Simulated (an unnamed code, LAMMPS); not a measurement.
# A frame of liquid Si0.8Ge0.2 from 3100 K, run at 400 K (114 atoms) in motion, part 2 of 3

Wanted: a short trajectory of a frame of liquid Si0.8Ge0.2 from 3100 K, run at 400 K (114 atoms) with its pair distributions.

unnamed code; Kohn-Sham DFT, LDA, PAW (set soft_2), plane waves.

The cell: 91 Si and 23 Ge. The starting topology of bonds comes from the classical model. The cell was made at 3100 K but the dynamics is set to 400 K: the trajectory isn't one at 3100 K. Sampling is at Γ alone, for a cell whose shortest periodic width is 13 Å.

So far. Step 3 (Dynamics started at 400 K): Over the second half of 96 fs the temperature averages 828 K, rising from about 765 to 868 K (means over the first and last quarter of that half). The conserved energy stays within 0.29 meV/atom, peak to peak. From first frame to last Si has the largest mean square displacement, 0.23 Å² at the end; the farthest move is 0.99 Å. The mean temperature of 828 K lies well off the 400 K of the input, so the thermostat hasn't yet brought the run to equilibrium.

### Step 4. Distances and neighbours late in the run

The g(r) is a mean over the second half; what follows it is taken at the last frame.

Density 2.89 g/cm³, 21.27 Å³ an atom.

Mean of 14 frames. g(r), total and by pair (bins of 0.1 Å):

| r (Å) | total | Si-Si | Si-Ge | Ge-Ge |
| --- | --- | --- | --- | --- |
| 1.95 | 0.00 | 0.00 | 0.00 | 0.00 |
| 2.05 | 0.02 | 0.04 | 0.00 | 0.00 |
| 2.15 | 0.20 | 0.28 | 0.08 | 0.00 |
| 2.25 | 0.98 | 1.33 | 0.42 | 0.00 |
| 2.35 | 2.49 | 2.94 | 1.81 | 0.74 |
| 2.45 | 2.80 | 2.84 | 2.79 | 2.35 |
| 2.55 | 2.42 | 2.37 | 2.53 | 2.38 |
| 2.65 | 1.33 | 1.20 | 1.43 | 2.60 |
| 2.75 | 1.04 | 0.87 | 1.46 | 0.42 |
| 2.85 | 0.49 | 0.43 | 0.65 | 0.26 |
| 2.95 | 0.47 | 0.37 | 0.70 | 0.24 |
| 3.05 | 0.49 | 0.37 | 0.72 | 0.67 |
| 3.15 | 0.49 | 0.50 | 0.48 | 0.32 |
| 3.25 | 0.78 | 0.69 | 1.03 | 0.15 |
| 3.35 | 0.92 | 0.92 | 0.86 | 1.38 |
| 3.45 | 0.91 | 0.86 | 1.03 | 0.83 |
| 3.55 | 0.91 | 0.91 | 0.93 | 0.74 |
| 3.65 | 1.09 | 1.11 | 1.01 | 1.41 |
| 3.75 | 1.18 | 1.25 | 1.12 | 0.56 |
| 3.85 | 1.20 | 1.23 | 1.17 | 1.02 |
| 3.95 | 1.05 | 1.07 | 1.03 | 1.01 |
| 4.05 | 1.22 | 1.32 | 1.07 | 0.92 |
| 4.15 | 1.31 | 1.45 | 1.06 | 1.14 |
| 4.25 | 1.23 | 1.27 | 1.20 | 0.75 |
| 4.35 | 0.97 | 0.99 | 0.87 | 1.54 |
| 4.45 | 1.07 | 0.99 | 1.19 | 1.27 |
| 4.55 | 1.13 | 1.07 | 1.22 | 1.44 |
| 4.65 | 1.03 | 0.98 | 1.08 | 1.25 |
| 4.75 | 1.07 | 0.88 | 1.40 | 1.29 |
| 4.85 | 0.98 | 0.86 | 1.22 | 0.87 |
| 4.95 | 0.80 | 0.76 | 0.88 | 0.92 |
| 5.05 | 0.77 | 0.70 | 0.93 | 0.47 |
| 5.15 | 0.85 | 0.87 | 0.85 | 0.49 |
| 5.25 | 0.84 | 0.81 | 0.92 | 0.53 |
| 5.35 | 0.81 | 0.78 | 0.92 | 0.42 |
| 5.45 | 0.91 | 0.97 | 0.84 | 0.42 |
| 5.55 | 1.03 | 1.06 | 1.02 | 0.57 |
| 5.65 | 1.08 | 1.00 | 1.21 | 1.18 |
| 5.75 | 1.11 | 1.06 | 1.25 | 0.65 |
| 5.85 | 1.03 | 1.02 | 1.05 | 1.19 |
| 5.95 | 0.94 | 1.00 | 0.80 | 1.21 |
| 6.05 | 1.00 | 1.00 | 1.01 | 0.83 |
| 6.15 | 1.08 | 1.07 | 1.10 | 1.11 |
| 6.25 | 1.11 | 1.13 | 1.11 | 0.75 |

Bonds by pair of elements; cutoffs follow the first minimum of g(r), held within bounds set by covalent radii, and pairs that aren't listed don't count as bonded:

| pair A-B | cutoff (Å) | bonds | mean length (Å) | spread (Å) | shortest (Å) | B about A | A about B |
| --- | --- | --- | --- | --- | --- | --- | --- |
| Si-Si | 2.98 | 167 | 2.50 | 0.179 | 2.18 | 3.67 | 3.67 |
| Si-Ge | 3.08 | 91 | 2.62 | 0.215 | 2.26 | 1 | 3.96 |
| Ge-Ge | 2.88 | 7 | 2.59 | 0.104 | 2.41 | 0.609 | 0.609 |

How many atoms have how many bonded neighbours:

| element | mean | 3 | 4 | 5 | 6 | 7 |
| --- | --- | --- | --- | --- | --- | --- |
| Ge | 4.57 | 1 | 11 | 8 | 3 | 0 |
| Si | 4.67 | 4 | 33 | 44 | 9 | 1 |

Bond angles, per cent of each kind in bins of 5°:

```
angle (°)  Si-Si-Si  Ge-Si-Si  Si-Ge-Si  Ge-Ge-Si  Ge-Si-Ge
    45–50       0.6       0.0       3.5       2.1       0.0
    50–55       2.6       3.0       2.8       4.3       2.3
    55–60       4.2       1.1       2.1       4.3       7.0
    60–65       3.2       2.3       1.4       2.1       2.3
    65–70       2.8       2.3       0.7       2.1       2.3
    70–75       1.8       1.5       3.5       8.5       2.3
    75–80       3.8       5.3       2.8      10.6       4.7
    80–85       3.4       6.1      10.3       2.1       4.7
    85–90       7.2       6.5       3.5       0.0       7.0
    90–95       6.6       8.8       6.2      10.6       9.3
   95–100       9.8       8.8       6.9      10.6       7.0
  100–105       8.0       7.2       7.6       0.0      14.0
  105–110       6.2       8.0       6.9      12.8       2.3
  110–115       7.4       6.1       9.7       0.0       9.3
  115–120       7.0       1.1       4.8       2.1       4.7
  120–125       5.2       6.5       4.8       4.3      11.6
  125–130       3.4       5.3       7.6       4.3       0.0
  130–135       4.2       3.0       0.7       2.1       2.3
  135–140       3.8       7.2       4.8       4.3       2.3
  140–145       2.0       2.7       2.8       4.3       0.0
  145–150       2.4       1.5       0.7       0.0       0.0
  150–155       1.0       1.1       2.8       2.1       2.3
  155–160       1.4       2.3       0.7       2.1       0.0
  160–165       1.0       1.1       0.7       0.0       2.3
  165–170       0.4       0.8       1.4       0.0       0.0
  170–175       0.6       0.0       0.0       2.1       0.0
  175–180       0.2       0.0       0.7       2.1       0.0
```

Bond angles (no mean is given where the spread exceeds 20°):

| angle | count | mean (°) | spread (°) |
| --- | --- | --- | --- |
| Si-Si-Si | 501 | - | - |
| Ge-Si-Si | 262 | - | - |
| Si-Ge-Si | 145 | - | - |
| Ge-Ge-Si | 47 | - | - |
| Ge-Si-Ge | 43 | - | - |

Bond length by coordination (bonds to H left out):

```
element  coordination  atoms  mean bond length (Å)
     Ge             3      1                  2.46
     Ge             4     11                  2.57
     Ge             5      8                  2.66
     Ge             6      3                  2.69
     Si             3      4                  2.40
     Si             4     33                  2.47
     Si             5     44                  2.56
     Si             6      9                  2.56
     Si             7      1                  2.60
```

By these cutoffs 48 % of Ge atoms have 4 and 48 % of Si atoms have 5 bonded neighbours.

### Step 5. Single point at the last frame

The last frame is solved once more, with the analyses that the dynamics left out.

The input, input.yaml:

```yaml
crystal:
  lattice:
    - [13.4349, 0.0, 0.0]
    - [0.0, 13.4349, 0.0]
    - [0.0, 0.0, 13.4349]
  atoms:
    - { symbol: Si, position: [0.7524, 0.72656, 0.49109] }
    - { symbol: Si, position: [0.67896, 0.04223, 0.00248] }
    - { symbol: Si, position: [0.95098, 0.60259, 0.63009] }
    - { symbol: Si, position: [0.13001, 0.51911, 0.23153] }
    - { symbol: Si, position: [0.51133, 0.50217, 0.86543] }
    - { symbol: Si, position: [0.1103, 0.13381, 0.14912] }
    - { symbol: Si, position: [0.22464, 0.26548, 0.72055] }
    - { symbol: Si, position: [0.65918, 0.24634, 0.47377] }
    - { symbol: Si, position: [0.02136, 0.81075, 0.18477] }
    - { symbol: Si, position: [0.19545, 0.83109, 0.24333] }
    - { symbol: Si, position: [0.79627, 0.19059, 0.24175] }
    - { symbol: Si, position: [0.73178, 0.19652, 0.07076] }
    - { symbol: Si, position: [0.31078, 0.21318, 0.50797] }
    - { symbol: Si, position: [0.33858, 0.49464, 0.95406] }
    - { symbol: Si, position: [0.95145, 0.77709, 0.59307] }
    - { symbol: Si, position: [0.9883, 0.76263, 0.43127] }
    - { symbol: Si, position: [0.36459, 0.28131, 0.26587] }
    - { symbol: Si, position: [0.57702, 0.28736, 0.05719] }
    - { symbol: Si, position: [0.04496, 0.06021, 0.38984] }
    - { symbol: Si, position: [0.09547, 0.25168, 0.00505] }
    - { symbol: Si, position: [0.23844, 0.56621, 0.63789] }
    - { symbol: Si, position: [0.49195, 0.69049, 0.57436] }
    - { symbol: Si, position: [0.37582, 0.31576, 0.65667] }
    - { symbol: Si, position: [0.10709, 0.37997, 0.80866] }
    - { symbol: Si, position: [0.43266, 0.71416, 0.41067] }
    - { symbol: Si, position: [0.24299, 0.73238, 0.65957] }
    - { symbol: Si, position: [0.0477, 0.1137, 0.5799] }
    - { symbol: Si, position: [0.94231, 0.90357, 0.30157] }
    - { symbol: Si, position: [0.16491, 0.84992, 0.77498] }
    - { symbol: Si, position: [0.08454, 0.53742, 0.70963] }
    - { symbol: Si, position: [0.84649, 0.21754, 0.78082] }
    - { symbol: Si, position: [0.99888, 0.64359, 0.23472] }
    - { symbol: Si, position: [0.29781, 0.71261, 0.15906] }
    - { symbol: Si, position: [0.76225, 0.50031, 0.01867] }
    - { symbol: Si, position: [0.55936, 0.44438, 0.12601] }
    - { symbol: Si, position: [0.09686, 0.21076, 0.29758] }
    - { symbol: Si, position: [0.27428, 0.54441, 0.14943] }
    - { symbol: Si, position: [0.46742, 0.14531, 0.07859] }
    - { symbol: Si, position: [0.95078, 0.29916, 0.89568] }
    - { symbol: Si, position: [0.28973, 0.65897, 0.89223] }
    - { symbol: Si, position: [0.21622, 0.28324, 0.38002] }
    - { symbol: Si, position: [0.18198, 0.96026, 0.38227] }
    - { symbol: Si, position: [0.67285, 0.31909, 0.31351] }
    - { symbol: Si, position: [0.8652, 0.86517, 0.70979] }
    - { symbol: Si, position: [0.71163, 0.98922, 0.72183] }
    - { symbol: Si, position: [0.8794, 0.63583, 0.40082] }
    - { symbol: Si, position: [0.92872, 0.28093, 0.33423] }
    - { symbol: Si, position: [0.40636, 0.43397, 0.20991] }
    - { symbol: Si, position: [0.86603, 0.97767, 0.42791] }
    - { symbol: Si, position: [0.17, 0.7394, 0.39646] }
    - { symbol: Si, position: [0.47631, 0.23491, 0.44984] }
    - { symbol: Si, position: [0.37373, 0.0, 0.27822] }
    - { symbol: Si, position: [0.59422, 0.88994, 0.21632] }
    - { symbol: Si, position: [0.03303, 0.15444, 0.86433] }
    - { symbol: Si, position: [0.53873, 0.07113, 0.69169] }
    - { symbol: Si, position: [0.99068, 0.68991, 0.0334] }
    - { symbol: Si, position: [0.87049, 0.45317, 0.82961] }
    - { symbol: Si, position: [0.28713, 0.63474, 0.44869] }
    - { symbol: Si, position: [0.76591, 0.63195, 0.89622] }
    - { symbol: Si, position: [0.9163, 0.31345, 0.51331] }
    - { symbol: Si, position: [0.5372, 0.22126, 0.23103] }
    - { symbol: Si, position: [0.27932, 0.97427, 0.80853] }
    - { symbol: Si, position: [0.81008, 0.75595, 0.02869] }
    - { symbol: Si, position: [0.74214, 0.87157, 0.5785] }
    - { symbol: Si, position: [0.65449, 0.62579, 0.59722] }
    - { symbol: Si, position: [0.59127, 0.58099, 0.00944] }
    - { symbol: Si, position: [0.27939, 0.93769, 0.97987] }
    - { symbol: Si, position: [0.64299, 0.49302, 0.27929] }
    - { symbol: Si, position: [0.72468, 0.0941, 0.3837] }
    - { symbol: Si, position: [0.53079, 0.76043, 0.83019] }
    - { symbol: Si, position: [0.39022, 0.14526, 0.78187] }
    - { symbol: Si, position: [0.85356, 0.60286, 0.12792] }
    - { symbol: Si, position: [0.34507, 0.79178, 0.01224] }
    - { symbol: Si, position: [0.5033, 0.84541, 0.06302] }
    - { symbol: Si, position: [0.84482, 0.47472, 0.50414] }
    - { symbol: Si, position: [0.22792, 0.85621, 0.54115] }
    - { symbol: Si, position: [0.49416, 0.00365, 0.525] }
    - { symbol: Si, position: [0.90634, 0.86953, 0.88628] }
    [... 30 atom lines left out ...]
    - { symbol: Ge, position: [0.63608, 0.74992, 0.34898] }
    - { symbol: Ge, position: [0.78737, 0.88099, 0.16968] }
    - { symbol: Ge, position: [0.1433, 0.07858, 0.72958] }
    - { symbol: Ge, position: [0.05677, 0.41064, 0.34233] }
    - { symbol: Ge, position: [0.10683, 0.31493, 0.53182] }
    - { symbol: Ge, position: [0.48672, 0.5428, 0.38156] }
kpoints:
  mp_grid: { grid: [1, 1, 1] }
hamiltonian:
  xc: lda
scf:
  occupations: { method: gaussian, width: 0.025 }
output:
  forces: true
  stress: true
  populations: true
  dos:
    method: { smearing: { sigma: 0.15 } }
    de: 0.1
    projected: { site_lists: { Ge: [Ge], Si: [Si] } }
  eigenvalues: true
  write_density: true
  write_potential: true
  volumetric_format: npy
  elf: true
```

On the command line:

```sh
dft run input.yaml --threads 4 --pin off --max-ram 8192MiB --backend cpu --events-out ev --progress --plain --runs-dir out
```

Numbers of over 12 decimals in the logs are rounded to 6 here.

What it wrote:

```text
[...]
Crystal: 114 atoms, lattice volume = 2424.953 Å³
Basis set: ecut = 420 eV, 47401 PW (Γ)
Bands: 457, of which v1, the nominal top of the filled ones, is band 343 counted from 1 (342 counted from 0)
Symmetry: 1 space group operations
[...]
k-points: 1
[...]
SCF iter   1: F=—  HF=-152287.675423 eV  |F-HF|=—  |Δ(HF+E_count)|=         —  Δρ=5.44e-3  dr2=1.75e0  ethr=1.77e-3  ⟨swp⟩=6.0  Hψ=1926  notcnv=0  defer=25
[...]
SCF iter  12: F=-152287.335123 eV  HF=-152287.335123 eV  |F-HF|=7.58e-8  |Δ(HF+E_count)|=   3.90e-8  Δρ=9.19e-7  dr2=8.53e-8  ethr=1.46e-11  ⟨swp⟩=18.0  Hψ=3645  notcnv=0
SCF 1 converged in 12 iterations: F = -152287.335123 eV  dr2 = 8.53e-8
[...]
SCF converged after 12 iterations
Free energy (F): -152287.335123 eV
[...]
Internal energy: -152287.307254 eV  (E = F + TS)
E sigma→0 (E₀):  -152287.321188 eV
Entropy (-TS):   -0.027869 eV (-0.244 meV/atom)
Fermi energy:    6.290930 eV
[...]
--- Forces (eV/Å), atoms counted from 1 ---
  atom   1  Si    -0.20329997    -0.48530053    -0.30117120
  atom   2  Si     1.50466599     0.15852332     0.24684924
  atom   3  Si    -1.29063861    -0.46452432    -0.51992268
  atom   4  Si    -0.84189725     0.70113858    -0.13735084
  atom   5  Si    -0.20797105     0.73663940     0.09412807
  atom   6  Si     0.51258804     0.03018658    -1.53977251
  atom   7  Si    -1.24737669    -0.45795712     0.13319886
  atom   8  Si     0.24326818    -0.37730007     0.26283172
  atom   9  Si     0.63798777    -0.52972882    -1.03118347
  atom  10  Si    -0.70295656     0.19101098     0.36879240
  atom  11  Si     0.12028211     0.44272461     0.61776747
  atom  12  Si    -0.43355791     0.29051864     0.04074058
  atom  13  Si    -0.12571048     0.56417270     0.70180242
  atom  14  Si     0.16853187     0.98354449     0.02023638
[...]
atom 113  Ge    -0.35718917    -0.19817310     0.57317735
  atom 114  Ge     1.01390379    -0.73575365    -0.34566562
  max |Σ_I F_I| component: 4.42e-4 eV/Å
--- Stress (GPa, compression-positive) ---
       -5.237768       0.376845      -0.666653
        0.376845      -4.014036       0.476001
       -0.666653       0.476001      -4.199473
  P = ⅓ Tr σ = -4.4838 GPa (-44.838 kbar)
--- Band table (eV) ---
[...]
--- Löwdin populations: 114 sites ---
  site symbol       q [e]
     0     Si      3.9347
     1     Si      3.9540
     2     Si      3.9966
[...]
113     Ge     14.0053
  spilling = 0.008428 (of n_electrons = 686.000000)
```

Elapsed: 71 s, on 4 threads of Arm Neoverse V1, shared host; peak memory 2.9 GiB.

Numbers from this run:

```yaml
free_energy: -152287.3351 eV
free_energy_per_atom: -1335.8538 eV/atom
scf_cycles: 12
pressure: -4.484 GPa
r_m_s_force_component: 0.6453 eV/Å
longest_force: 2.173 eV/Å
fermi_energy: 6.291 eV
levels_partly_filled_by_over_2_per_cent: 2
spilling_of_the_projection: 0.008428
```

Neighbours are counted within 2.98 Å (Si-Si), 3.08 Å (Si-Ge), 2.88 Å (Ge-Ge), the cutoffs taken from the dynamics.

Length of the force by element and coordination:

| element | coordination | atoms | mean length of the force (eV/Å) | spread | least | most |
| --- | --- | --- | --- | --- | --- | --- |
| Ge | all | 23 | 0.803 | 0.363 | 0.191 | 1.68 |
| Ge | 3 | 1 | 0.444 | 0 | 0.444 | 0.444 |
| Ge | 4 | 11 | 0.842 | 0.308 | 0.394 | 1.30 |
| Ge | 5 | 8 | 0.762 | 0.426 | 0.191 | 1.68 |
| Ge | 6 | 3 | 0.891 | 0.34 | 0.582 | 1.36 |
| Si | all | 91 | 1.05 | 0.519 | 0.187 | 2.17 |
| Si | 3 | 4 | 1.69 | 0.364 | 1.10 | 2.11 |
| Si | 4 | 33 | 1.06 | 0.529 | 0.305 | 2.17 |
| Si | 5 | 44 | 0.997 | 0.478 | 0.187 | 2.13 |
| Si | 6 | 9 | 1.05 | 0.539 | 0.327 | 1.98 |
| Si | 7 | 1 | 0.509 | 0 | 0.509 | 0.509 |

Löwdin charges by element and coordination (they lack the spilled electrons, 0.051 e an atom on average):

```csv
element,coordination,atoms,mean charge (e),spread,least,most
Ge,all,23,-0.0255,0.0355,-0.0954,0.0257
Ge,3,1,0.0137,0,0.0137,0.0137
Ge,4,11,-0.0266,0.0327,-0.0954,0.0171
Ge,5,8,-0.0271,0.0367,-0.0735,0.0257
Ge,6,3,-0.0303,0.0402,-0.0869,0.0023
Si,all,91,0.07,0.0355,-0.0219,0.171
Si,3,4,0.0568,0.0177,0.0423,0.0859
Si,4,33,0.0632,0.0296,0.0034,0.109
Si,5,44,0.0696,0.0367,-0.0219,0.146
Si,6,9,0.0942,0.0353,0.0459,0.171
Si,7,1,0.149,0,0.149,0.149
```

Density of states as counts of states in windows of 1 eV (from the Fermi level), total and the larger projections:

```
from (eV)  to (eV)  total  Si p  Si s  Ge p  Ge s
      -18      -13    0.0   0.0   0.0   0.0   0.0
      -13      -12    4.1   0.5   2.7   0.1   0.8
      -12      -11   23.2   5.4  12.2   1.2   4.2
      -11      -10   22.4   6.0  11.0   1.4   3.8
      -10       -9   30.9   8.9  14.9   1.9   5.1
       -9       -8   36.7  11.7  16.7   2.4   5.6
       -8       -7   28.8   9.9  12.8   2.3   3.7
       -7       -6   28.0  10.9  11.8   2.4   2.7
       -6       -5   33.5  15.1  12.4   3.3   2.5
       -5       -4   35.5  22.2   6.6   4.9   1.4
       -4       -3   56.2  39.7   5.6   9.1   1.2
       -3       -2   55.3  38.5   5.2   9.6   1.2
       -2       -1   53.3  35.3   5.3  10.1   1.5
       -1        0   48.1  30.2   5.9   8.8   1.5
        0        1   46.6  27.5   6.6   8.1   1.5
        1        2   61.8  35.5   9.0   9.6   1.9
        2        3   65.4  36.6   8.4   9.6   1.7
```

Between -26 and -18 eV lie 230 more states.

(Part 2 of 3 ends here.)

[Logs are printed without paths, hosts, clocks, repeated set-up lines and the standing remarks that a program may print on its own settings, such as how far it seeks lower states.]

[Hosts, paths, dates, database ids (printed as entryN), source tags and the programs' standing remarks are cut or masked in the printed files.]
